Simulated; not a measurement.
# HfO2 (model cell, started as CdI2 type): vibrational entropy S against temperature, fitted and tested on a withheld row

System: HfO2 (model cell, started as CdI2 type), 1 Hf and 2 O in the cell, space group P-3m1. Cell as run: a = 3.219, b = 3.219, c = 5.219 Å, angles 90.0, 90.0, 120.0°, 3 atoms. From the study “HfO2 (model cell, started as CdI2 type): from the cell to its phonons”.

Method: DFT PBEsol, scalar-relativistic, plane waves, PAW. Settings shared by all rows: cutoff 420 eV, 9×9×4 k-mesh, 3×3×2 q-mesh, fixed occupations. The program's warnings: phonon interpolation lacks quadrupole term. Without the field, the optical modes at Γ span 276 to 549 cm⁻¹. With the macroscopic field of the longitudinal modes the top of the zone-centre spectrum lies at 637 cm⁻¹, against 549 cm⁻¹ without it. Spin-orbit coupling is left out, which can matter for the heavy elements here. The starting cell was built on a prototype and not taken from a measurement, so the phase need not exist. These are harmonic frequencies at zero temperature: anharmonic shifts, linewidths and thermal expansion are left out.

Harmonic thermodynamic functions per atom, from the density of states. Interpolated from a 3×3×2 q mesh.

The table, with one value held back:

```csv
temperature (K),vibrational entropy S (J/mol-atom/K)
0,0.00
50,3.11
100,6.97
200,14.50
300,21.37
400,27.18
500,?
600,36.22
700,39.82
800,42.99
900,45.82
1000,48.37
```

Q: Fit the rows given and predict the vibrational entropy S at temperature = 500 K.

**Law.** At high temperature the harmonic entropy is S = 3R [ln(T/θ₀) + 1] + b/T², with kθ₀ the geometric mean of ħω, so S − 3R ln T is a straight line in 1/T² (3R = 24.943 J/(mol K), T in K). Only rows from 300 K up are used. In symbols, S − 3R ln T = c0 + c1 (10⁴/T²), with vibrational entropy S in J/mol-atom/K.

**Fit.** Least squares on 7 rows: the means are 0.0371096 for 10⁴/T² and -123.09 for S − 3R ln T; the sums about the means are Sxx = 0.00829651 and Sxy = 0.249356. So c1 = Sxy/Sxx = 30.0555 and c0 = -123.09 − c1 × 0.0371096 = -124.206.

```csv
temperature (K),10⁴/T²,S − 3R ln T,computed,fit,computed − fit
300,0.11111,-120.9017,21.37,21.405,-0.035
400,0.0625,-122.2675,27.18,27.120,0.060
600,0.027778,-123.3412,36.22,36.190,0.030
700,0.020408,-123.5862,39.82,39.814,0.006
800,0.015625,-123.7469,42.99,43.001,-0.011
900,0.012346,-123.8549,45.82,45.840,-0.020
1000,0.01,-123.9329,48.37,48.397,-0.027
```

The intercept is 3R (1 − ln θ₀), so θ₀ = exp(1 − c0/3R) = 395 K, or 275 cm⁻¹.

**Prediction.** At temperature = 500 K, 10⁴/T² = 0.04, the fit gives S − 3R ln T = -123.0038, so the law predicts 32.010 J/mol-atom/K. The computed value is 32.06 J/mol-atom/K, 0.050 above the prediction (0.2 % of it). The row lies between fitted rows, so this is an interpolation.

Cost of the run (DFPT phonons, PBEsol, HfO2, 3 atoms, k-mesh 9×9×4, cutoff 420 eV, q-mesh 3×3×2): 93 s of wall time on 4 threads of Arm Neoverse V2, shared host.

[Logs are printed without paths, hosts, clocks, repeated set-up lines and the standing remarks that a program may print on its own settings, such as how far it seeks lower states.]

[Hosts, paths, dates, database ids (printed as entryN), source tags and the programs' standing remarks are cut or masked in the printed files.]
